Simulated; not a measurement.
# Simulated STM of W(100)-(2x1)-Ag surface alloy

What would an STM show on W(100)-(2x1)-Ag surface alloy at several biases?

Method: plane-wave DFT, LDA, built-in PAW, in the first sound run; inputs show where later runs differ.

## Step 1: The structure

The cell holds 10 atoms: 9 W and 1 Ag. Its edges and angles: a = 6.320 Å, b = 3.160 Å, c = 23.620 Å, α = 90.0°, β = 90.0°, γ = 90.0°. Vacuum lies along c.

## Step 2: Relaxing the slab

The structure is relaxed first, because levels and dipoles at a surface follow the positions of the outer atoms.

Contents of input.yaml:

```yaml
crystal:
  lattice:
    - [6.32, 0.0, 0.0]
    - [0.0, 3.16, 0.0]
    - [0.0, 0.0, 23.62]
  atoms:
    - { symbol: W, position: [0.0, 0.0, 0.3598645216] }
    - { symbol: W, position: [0.5, 0.0, 0.3598645216] }
    - { symbol: W, position: [0.25, 0.5, 0.4267569856] }
    - { symbol: W, position: [0.75, 0.5, 0.4267569856] }
    - { symbol: W, position: [0.0, 0.0, 0.4936494496] }
    - { symbol: W, position: [0.5, 0.0, 0.4936494496] }
    - { symbol: W, position: [0.25, 0.5, 0.5605419136] }
    - { symbol: W, position: [0.75, 0.5, 0.5605419136] }
    - { symbol: W, position: [0.0, 0.0, 0.6274343776] }
    - { symbol: Ag, position: [0.5, 0.0, 0.6401354784] }
kpoints:
  mp_grid: { grid: [5, 9, 1] }
hamiltonian:
  xc: lda
scf:
  occupations: { method: fermi_dirac, width: 0.1 }
  convergence: { dr2_threshold: 1.0e-08 }
efield:
  axis: 3
  dipole_correction: true
  ramp_position: 0.97
  ramp_width: 0.06
relax:
  f_tol: 0.015
  max_steps: 90
  constraints: [{ sites: [0, 1, 2, 3] }]
output:
  write_potential: true
  write_density: true
  volumetric_format: npy
```

Launch:

```
> dft run input.yaml --threads 4 --pin off --max-ram 6144MiB --backend cpu --events-out ev --progress --plain --runs-dir out
```

Numbers of over 12 decimals in the logs are rounded to 6 here.

Log:

```text
Engine: dft, x86_64-unknown-linux-gnu
Pseudopotentials: kind: paw
Pseudopotential: W, paw, valence charge 14, recommended cutoff 420 eV (normal), W.paw
Pseudopotential: Ag, paw, valence charge 19, recommended cutoff 420 eV (normal), Ag.paw
Functional definition: SPW92
  exchange = slater_x
  correlation = pw_c
Crystal: 10 atoms, lattice volume = 471.720 Å³
Basis set: ecut = 420 eV, 9217 PW (Γ)
Bands: 87, of which v1, the nominal top of the filled ones, is band 73 counted from 1 (72 counted from 0)
Symmetry: 4 space group operations
Space group: Pmm2 (ITA 25), of the structure as read, at distance tolerance 7.8e-5 Å
k-points: 15 of 45
Non-local potential: W, projectors of the file, l = 0: 3, l = 1: 2, l = 2: 2, l = 3: 1
Non-local potential: Ag, projectors of the file, l = 0: 3, l = 1: 2, l = 2: 2, l = 3: 1
PAW form: soft (Blöchl's): semilocal exchange-correlation on the pseudo side does not see the compensation charge
PAW frozen core: W, regenerated for the run's functional, and the local potential with it (the file was generated under x = pbe(κ = 0.804, μ = 0.219515), c = pbe(β = 0.066725))
PAW frozen core: Ag, regenerated for the run's functional, and the local potential with it (the file was generated under x = pbe(κ = 0.804, μ = 0.219515), c = pbe(β = 0.066725))
PAW one-centre angular grid: W, 590 points (default); XC on 64 Gauss nodes
PAW one-centre angular grid: Ag, 590 points (default); XC on 64 Gauss nodes
Initial density: superposition of atomic densities (neutral atoms: chi_scale 0, normalization atom), corrected by the library's trained network
Initial wavefunctions: pseudopotential atomic-orbital guess
Functional: x = slater, c = lda
SCF iter   1: F=—  HF=-98615.858386 eV  |F-HF|=—  |Δ(HF+E_count)|=         —  Δρ=1.05e-2  dr2=5.15e0  ethr=1.77e-3  p=-0.006 e·Å  D=-2.25e-3 V/Å  ΔV_dip=0.05 eV  dr2_dipole=1.04e0  V_vac-E_F(+/−)=4.84/4.78 eV  ⟨swp⟩=9.7  Hψ=6518  notcnv=0
efield: sawtooth ramp at fractional position 0.9700 (set: `efield.ramp_position`, or a place that a band, a saddle search or an elastic batch's reference lends), width 0.0600; the density the first Hamiltonian is built on has a dipole p = -0.006 e·Å; the dipole correction subtracts the counter field D = -2.25e-3 V/Å, which shifts the + side's vacuum level by +0.05 eV against the − side's; the planar-averaged density in the ramp window peaks in size at 2.1e-5 e/Å³
preconditioner: auto → LDOS  [metal: Δε(μ)=0.040 eV  Ē_g=4.472 eV  σ=0.100 eV  W_gap=0.10  n_scr=86 (ndim 8)  ℏωp=13.8 eV  f_vac=0.568  D(μ)=8.57/eV (n_scr^D=34)  β→1.0]
SCF iter   2: F=—  HF=-98615.725430 eV  |F-HF|=—  |Δ(HF+E_count)|=   1.33e-1  Δρ=7.57e-3  dr2=1.76e0  ethr=1.77e-3  p=0.034 e·Å  D=1.30e-2 V/Å  ΔV_dip=-0.31 eV  dr2_dipole=2.08e-1  V_vac-E_F(+/−)=4.23/4.54 eV  ⟨swp⟩=3.0  Hψ=1815  notcnv=0
SCF iter   3: F=—  HF=-98615.642865 eV  |F-HF|=—  |Δ(HF+E_count)|=   8.26e-2  Δρ=1.40e-3  dr2=2.90e-2  ethr=1.21e-3  p=0.012 e·Å  D=4.42e-3 V/Å  ΔV_dip=-0.10 eV  dr2_dipole=3.51e-3  V_vac-E_F(+/−)=4.47/4.58 eV  ⟨swp⟩=2.1  Hψ=1626  notcnv=0
SCF iter   4: F=—  HF=-98615.642969 eV  |F-HF|=—  |Δ(HF+E_count)|=   1.04e-4  Δρ=5.83e-4  dr2=2.59e-3  ethr=2.00e-5  p=0.014 e·Å  D=5.30e-3 V/Å  ΔV_dip=-0.13 eV  dr2_dipole=6.24e-5  V_vac-E_F(+/−)=4.42/4.54 eV  ⟨swp⟩=2.1  Hψ=1805  notcnv=0
SCF iter   5: F=—  HF=-98615.642813 eV  |F-HF|=—  |Δ(HF+E_count)|=   1.57e-4  Δρ=2.75e-4  dr2=4.37e-4  ethr=1.79e-6  p=0.012 e·Å  D=4.65e-3 V/Å  ΔV_dip=-0.11 eV  dr2_dipole=4.66e-6  V_vac-E_F(+/−)=4.41/4.52 eV  ⟨swp⟩=2.1  Hψ=2296  notcnv=0
SCF iter   6: F=—  HF=-98615.642766 eV  |F-HF|=—  |Δ(HF+E_count)|=   4.71e-5  Δρ=7.32e-5  dr2=4.22e-5  ethr=3.01e-7  p=0.012 e·Å  D=4.62e-3 V/Å  ΔV_dip=-0.11 eV  dr2_dipole=4.52e-6  V_vac-E_F(+/−)=4.40/4.51 eV  ⟨swp⟩=3.0  Hψ=2467  notcnv=0
SCF iter   7: F=—  HF=-98615.642803 eV  |F-HF|=—  |Δ(HF+E_count)|=   3.71e-5  Δρ=1.87e-5  dr2=2.40e-6  ethr=2.91e-8  p=0.012 e·Å  D=4.43e-3 V/Å  ΔV_dip=-0.10 eV  dr2_dipole=6.24e-9  V_vac-E_F(+/−)=4.40/4.51 eV  ⟨swp⟩=2.1  Hψ=2062  notcnv=0
SCF iter   8: F=—  HF=-98615.642781 eV  |F-HF|=—  |Δ(HF+E_count)|=   2.21e-5  Δρ=6.47e-6  dr2=4.31e-7  ethr=1.65e-9  p=0.011 e·Å  D=4.38e-3 V/Å  ΔV_dip=-0.10 eV  dr2_dipole=4.68e-9  V_vac-E_F(+/−)=4.40/4.51 eV  ⟨swp⟩=2.9  Hψ=2222  notcnv=0
SCF iter   9: F=—  HF=-98615.642781 eV  |F-HF|=—  |Δ(HF+E_count)|=   1.56e-7  Δρ=2.23e-6  dr2=5.97e-8  ethr=2.97e-10  p=0.011 e·Å  D=4.35e-3 V/Å  ΔV_dip=-0.10 eV  dr2_dipole=7.43e-10  V_vac-E_F(+/−)=4.40/4.51 eV  ⟨swp⟩=3.0  Hψ=2485  notcnv=0
SCF iter  10: F=-98615.642781 eV  HF=-98615.642781 eV  |F-HF|=5.24e-10  |Δ(HF+E_count)|=   6.18e-9  Δρ=8.03e-7  dr2=7.55e-9  ethr=6.90e-12  p=0.011 e·Å  D=4.34e-3 V/Å  ΔV_dip=-0.10 eV  dr2_dipole=1.78e-10  V_vac-E_F(+/−)=4.40/4.51 eV  ⟨swp⟩=11.3  Hψ=9992  notcnv=0
SCF 1 converged in 10 iterations: F = -98615.642781 eV  dr2 = 7.55e-9
  greatest PAW one-centre occupation: 1.002 electrons in one spin orbital (limit 2), on the Ag atom at site 9 (counted from 0), in its partial waves of l = 0
relax step   1: F+E_penalty+E_count = -98615.64278084 eV  Δ(F+E_penalty+E_count) = +0.000e0 eV  max|allowed force component| = 3.081e0 eV/Å  Δτ_max = 0.0000 Å  (10 SCF iters, accepted)
Initial density: handed on by an earlier stage of this run
Initial wavefunctions: those handed on with the density
iter 1 solved again at ethr=4.84e-4 eV; its pass at ethr=3.10e-3 eV (dr2=7.02e-1 eV) is discarded
SCF iter   1: F=—  HF=-98616.201338 eV  |F-HF|=—  |Δ(HF+E_count)|=         —  Δρ=8.10e-3  dr2=8.67e-1  ethr=4.84e-4  p=0.011 e·Å  D=4.34e-3 V/Å  ΔV_dip=-0.10 eV  dr2_dipole=6.86e-2  V_vac-E_F(+/−)=4.40/4.50 eV  ⟨swp⟩=1.9  Hψ=4774  notcnv=0
efield: sawtooth ramp at fractional position 0.9700 (set: `efield.ramp_position`, or a place that a band, a saddle search or an elastic batch's reference lends), width 0.0600; the density the first Hamiltonian is built on has a dipole p = 0.011 e·Å; the dipole correction subtracts the counter field D = 4.34e-3 V/Å, which shifts the + side's vacuum level by -0.10 eV against the − side's; the planar-averaged density in the ramp window peaks in size at 8.1e-7 e/Å³
eigensolver tolerance schedule calibrated: the retry pair's looser diagonalisation under-reported the residual by θ = 0.19 (0.24/decade); ethr = c·dr2/N_el runs at the constant in force after the calibration composes with the one it found (an armed cap, an earlier calibration), c = 1.8e-2
preconditioner: auto → LDOS  [metal: Δε(μ)=0.076 eV  Ē_g=4.586 eV  σ=0.100 eV  W_gap=0.19  n_scr=86 (ndim 8)  ℏωp=13.8 eV  f_vac=0.575  D(μ)=9.50/eV (n_scr^D=40)  β→1.0]
[...]
SCF iter   7: F=—  HF=-98616.247321 eV  |F-HF|=—  |Δ(HF+E_count)|=   7.83e-6  Δρ=1.59e-5  dr2=1.92e-6  ethr=9.46e-9  p=0.008 e·Å  D=2.93e-3 V/Å  ΔV_dip=-0.07 eV  dr2_dipole=5.22e-10  V_vac-E_F(+/−)=4.45/4.52 eV  ⟨swp⟩=2.3  Hψ=1958  notcnv=0
SCF iter   8: F=—  HF=-98616.247301 eV  |F-HF|=—  |Δ(HF+E_count)|=   1.96e-5  Δρ=4.22e-6  dr2=1.26e-7  ethr=1.32e-9  p=0.008 e·Å  D=2.89e-3 V/Å  ΔV_dip=-0.07 eV  dr2_dipole=3.24e-11  V_vac-E_F(+/−)=4.45/4.52 eV  ⟨swp⟩=3.3  Hψ=2623  notcnv=0
SCF iter   9: F=—  HF=-98616.247301 eV  |F-HF|=—  |Δ(HF+E_count)|=   8.91e-8  Δρ=1.42e-6  dr2=1.96e-8  ethr=8.72e-11  p=0.008 e·Å  D=2.88e-3 V/Å  ΔV_dip=-0.07 eV  dr2_dipole=9.98e-10  V_vac-E_F(+/−)=4.45/4.52 eV  ⟨swp⟩=2.6  Hψ=2643  notcnv=0
SCF iter  10: F=-98616.247301 eV  HF=-98616.247301 eV  |F-HF|=3.20e-10  |Δ(HF+E_count)|=   1.95e-9  Δρ=4.60e-7  dr2=2.35e-9  ethr=6.90e-12  p=0.008 e·Å  D=2.88e-3 V/Å  ΔV_dip=-0.07 eV  dr2_dipole=6.29e-11  V_vac-E_F(+/−)=4.45/4.52 eV  ⟨swp⟩=10.9  Hψ=9584  notcnv=0
SCF 3 converged in 10 iterations: F = -98616.247301 eV  dr2 = 2.35e-9
relax step   3: F+E_penalty+E_count = -98616.24730110 eV  Δ(F+E_penalty+E_count) = -1.443e-1 eV  max|allowed force component| = 2.169e-1 eV/Å  Δτ_max = 0.1953 Å  (10 SCF iters, accepted)
[...]
relax step   4: F+E_penalty+E_count = -98616.25353141 eV  Δ(F+E_penalty+E_count) = -6.230e-3 eV  max|allowed force component| = 5.134e-2 eV/Å  Δτ_max = 0.0530 Å  (8 SCF iters, accepted)
SCF iter   1: F=—  HF=-98616.253879 eV  |F-HF|=—  |Δ(HF+E_count)|=         —  Δρ=2.23e-4  dr2=3.95e-4  ethr=2.26e-6  p=0.008 e·Å  D=3.25e-3 V/Å  ΔV_dip=-0.08 eV  dr2_dipole=1.71e-5  V_vac-E_F(+/−)=4.44/4.52 eV  ⟨swp⟩=2.7  Hψ=2855  notcnv=0
efield: sawtooth ramp at fractional position 0.9700 (set: `efield.ramp_position`, or a place that a band, a saddle search or an elastic batch's reference lends), width 0.0600; the density the first Hamiltonian is built on has a dipole p = 0.008 e·Å; the dipole correction subtracts the counter field D = 3.25e-3 V/Å, which shifts the + side's vacuum level by -0.08 eV against the − side's; the planar-averaged density in the ramp window peaks in size at 1.0e-6 e/Å³
preconditioner: auto → LDOS  [metal: Δε(μ)=0.029 eV  Ē_g=4.713 eV  σ=0.100 eV  W_gap=0.07  n_scr=86 (ndim 8)  ℏωp=13.8 eV  f_vac=0.581  D(μ)=9.35/eV (n_scr^D=40)  β→1.0]
SCF iter   2: F=—  HF=-98616.253846 eV  |F-HF|=—  |Δ(HF+E_count)|=   3.34e-5  Δρ=1.87e-4  dr2=2.24e-4  ethr=2.73e-7  p=0.009 e·Å  D=3.39e-3 V/Å  ΔV_dip=-0.08 eV  dr2_dipole=3.96e-6  V_vac-E_F(+/−)=4.44/4.52 eV  ⟨swp⟩=3.0  Hψ=2917  notcnv=0
SCF iter   3: F=—  HF=-98616.253799 eV  |F-HF|=—  |Δ(HF+E_count)|=   4.61e-5  Δρ=4.10e-5  dr2=9.69e-6  ethr=1.54e-7  p=0.008 e·Å  D=3.22e-3 V/Å  ΔV_dip=-0.08 eV  dr2_dipole=1.64e-8  V_vac-E_F(+/−)=4.44/4.52 eV  ⟨swp⟩=2.3  Hψ=2469  notcnv=0
SCF iter   4: F=—  HF=-98616.253768 eV  |F-HF|=—  |Δ(HF+E_count)|=   3.16e-5  Δρ=6.89e-6  dr2=4.92e-7  ethr=6.68e-9  p=0.008 e·Å  D=3.26e-3 V/Å  ΔV_dip=-0.08 eV  dr2_dipole=2.08e-8  V_vac-E_F(+/−)=4.44/4.52 eV  ⟨swp⟩=3.0  Hψ=2988  notcnv=0
SCF iter   5: F=—  HF=-98616.253768 eV  |F-HF|=—  |Δ(HF+E_count)|=   9.86e-8  Δρ=2.01e-6  dr2=3.21e-8  ethr=3.40e-10  p=0.008 e·Å  D=3.26e-3 V/Å  ΔV_dip=-0.08 eV  dr2_dipole=6.93e-10  V_vac-E_F(+/−)=4.44/4.52 eV  ⟨swp⟩=2.6  Hψ=2235  notcnv=0
SCF iter   6: F=-98616.253768 eV  HF=-98616.253768 eV  |F-HF|=6.84e-10  |Δ(HF+E_count)|=   2.09e-8  Δρ=7.13e-7  dr2=5.05e-9  ethr=6.90e-12  p=0.008 e·Å  D=3.26e-3 V/Å  ΔV_dip=-0.08 eV  dr2_dipole=9.40e-10  V_vac-E_F(+/−)=4.44/4.52 eV  ⟨swp⟩=11.4  Hψ=9876  notcnv=0
SCF 5 converged in 6 iterations: F = -98616.253768 eV  dr2 = 5.05e-9
relax step   5: F+E_penalty+E_count = -98616.25376803 eV  Δ(F+E_penalty+E_count) = -2.366e-4 eV  max|allowed force component| = 6.478e-3 eV/Å  Δτ_max = 0.0069 Å  (6 SCF iters, accepted)
NSCF: frozen V_eff on 15 k-points
the band table was solved once a step of the walk had ended and its energy, with any forces and stress, was formed, with the checks that follow a solve (5899 applications of the Hamiltonian). They found nothing against the state; the energy, forces and stress were not computed again (output.eigenvalues in the input reference)
WARN: The output density's exchange-correlation potential varies sharply where the density is thin. Do not read a vacuum level from v_tot or v_xc, or from such a field of the output density. On a cell that repeats whose density bears no net charge and no dipole along the vacuum's axis use v_es (v_loc + v_h of the components); under efield.dipole_correction with no amplitude use v_es + v_field, which holds any externa [...]
SCF converged after 6 iterations
Free energy (F): -98616.253768 eV
Harris-Foulkes:  -98616.253768 eV  (|F-HF|=6.84e-10)
Internal energy: -98615.946102 eV  (E = F + TS)
E sigma→0 (E₀):  -98616.099935 eV
Entropy (-TS):   -0.307666 eV (-30.767 meV/atom)
Fermi energy:    4.429069 eV
Dipole field:    D = 0.003284 V/Å  (p = 0.008560 e·Å, saw-weighted, corrected)
Work function:   Φ+ = 4.4396 eV   Φ− = 4.5172 eV
Levels:          The Fermi level and band energies are counted from a zero that moves with the ramp; work functions are not
--- Per-component energies (eV) ---
  E_band       = -3464.425356
  E_kinetic    = 4568.694399
  E_local      = -175783.271639  (includes V_loc(G=0)·N_el)
  E_nonlocal   = 153.406741
  E_hartree    = 85775.967054
  E_xc         = -2557.248562
  E_vxc        = -2370.013451  (∫ρ·V_xc dr)
  E_paw        = -78557.938182  (= ΣΔE_a)
  E_vpaw       = -1585.211978  (= ΣTr[D̂ρ^β])
  E_aug_tail   = -0.000306  (compensation charges beyond the density's cutoff)
  E_efield     = 0.000014  (sawtooth field / dipole correction)
  E_vefield    = 0.043609  (∫n·V_field dr)
  E_ewald      = 67781.171197
  E_core_change = 3.273184  (= ΣΔE_core)
  E_smearing   = -0.307666  (= −TS)
  E_closure    = -0.000000  (closes the sum)
  Σ components = -98616.253768   (vs F -98616.253768, Δ=0.00e0)
--- Forces (eV/Å), atoms counted from 1 ---
  atom   1  W      0.00000000     0.00000000     1.95861943
  atom   2  W      0.00000000     0.00000000     1.93948819
  atom   3  W      0.23370964     0.00000000    -1.94913401
  atom   4  W     -0.23370964     0.00000000    -1.94913401
  atom   5  W      0.00000000     0.00000000     0.00647831
  atom   6  W     -0.00000000     0.00000000    -0.00387389
  atom   7  W      0.00634721     0.00000000     0.00182682
  atom   8  W     -0.00634721     0.00000000     0.00182682
  atom   9  W     -0.00000000     0.00000000    -0.00183962
  atom  10  Ag    -0.00000000     0.00000000    -0.00396782
  max |Σ_I F_I| component: 2.90e-4 eV/Å
--- Band table (eV; the first three rows and the last of 15) ---
  k-point 0: bands = [... 69 lower, 3.9294, 3.9456, 4.1569, 4.1791, 4.4228, 4.7118, 5.1471, 5.1935, ... 10 higher]
  k-point 1: bands = [... 69 lower, 3.8317, 4.0064, 4.2728, 4.3406, 4.4657, 4.7748, 4.9561, 5.0237, ... 10 higher]
  k-point 2: bands = [... 69 lower, 3.8737, 3.9711, 4.0472, 4.6685, 4.7899, 4.9712, 4.9914, 5.1386, ... 10 higher]
  k-point 14: bands = [... 69 lower, 3.9571, 4.0478, 4.4522, 4.5172, 4.8295, 5.3311, 5.4900, 5.5768, ... 10 higher]
--- Relaxed structure (5 steps of the walk, 5 accepted, 0 SCFs on fresh bases) ---
  F+E_penalty+E_count = -98616.25376803 eV   max|allowed force component| = 6.478e-3 eV/Å
  atoms:
    - { symbol: W, position: [0.0, 0.0, 0.3598645216] }
    - { symbol: W, position: [0.500000, 0.0, 0.3598645216] }
    - { symbol: W, position: [0.250000, 0.500000, 0.4267569856] }
    - { symbol: W, position: [0.75, 0.500000, 0.4267569856] }
    - { symbol: W, position: [-2.0901687640982487e-18, 0.0, 0.490291] }
    - { symbol: W, position: [0.500000, 0.0, 0.492440] }
    - { symbol: W, position: [0.243918, 0.500000, 0.558191] }
    - { symbol: W, position: [0.756082, 0.500000, 0.558191] }
    - { symbol: W, position: [-8.226507513789201e-18, 0.0, 0.614217] }
    - { symbol: Ag, position: [0.500000, 0.0, 0.627688] }
```

The job ended after 55 s (4 threads of Intel Xeon at 2.60GHz (Ice Lake), shared host; peak memory 1.4 GiB).

The steps of the relaxation:

```
step  energy less that of the first step (eV)  largest force component (eV/Å)
   1                                   0.0000                          3.0815
   2                                  -0.4602                          0.6573
   3                                  -0.6045                          0.2169
   4                                  -0.6107                          0.0513
   5                                  -0.6110                          0.0065
```

Forces are held to the 4 operations that the run works with; a distortion that breaks them can't arise in this run.

The atoms that moved most (Å):

| atom | dx | dy | dz | length |
| --- | --- | --- | --- | --- |
| W9 | 0.000 | 0.000 | -0.312 | 0.312 |
| Ag10 | 0.000 | 0.000 | -0.294 | 0.294 |
| W5 | 0.000 | 0.000 | -0.079 | 0.079 |
| W7 | -0.038 | 0.000 | -0.056 | 0.068 |
| W8 | 0.038 | 0.000 | -0.056 | 0.068 |
| W6 | 0.000 | 0.000 | -0.029 | 0.029 |

This step gave:

- energy at zero smearing: -98616.0999 eV
- work function, upper face: 4.440 eV
- work function, lower face: 4.517 eV
- dipole along the normal: 0.008560 e·Å
- step between the vacuum levels: -0.07755 eV

The relaxation took 5 steps and lowered the energy by 0.61 eV; the largest force on the free atoms ends at 0.0065 eV/Å.

The work function of the upper face is 4.44 eV.

[end of part 1 of 3]

[Logs are printed without paths, hosts, clocks, repeated set-up lines and the standing remarks that a program may print on its own settings, such as how far it seeks lower states.]

[Hosts, paths, dates, database ids (printed as entryN), source tags and the programs' standing remarks are cut or masked in the printed files.]
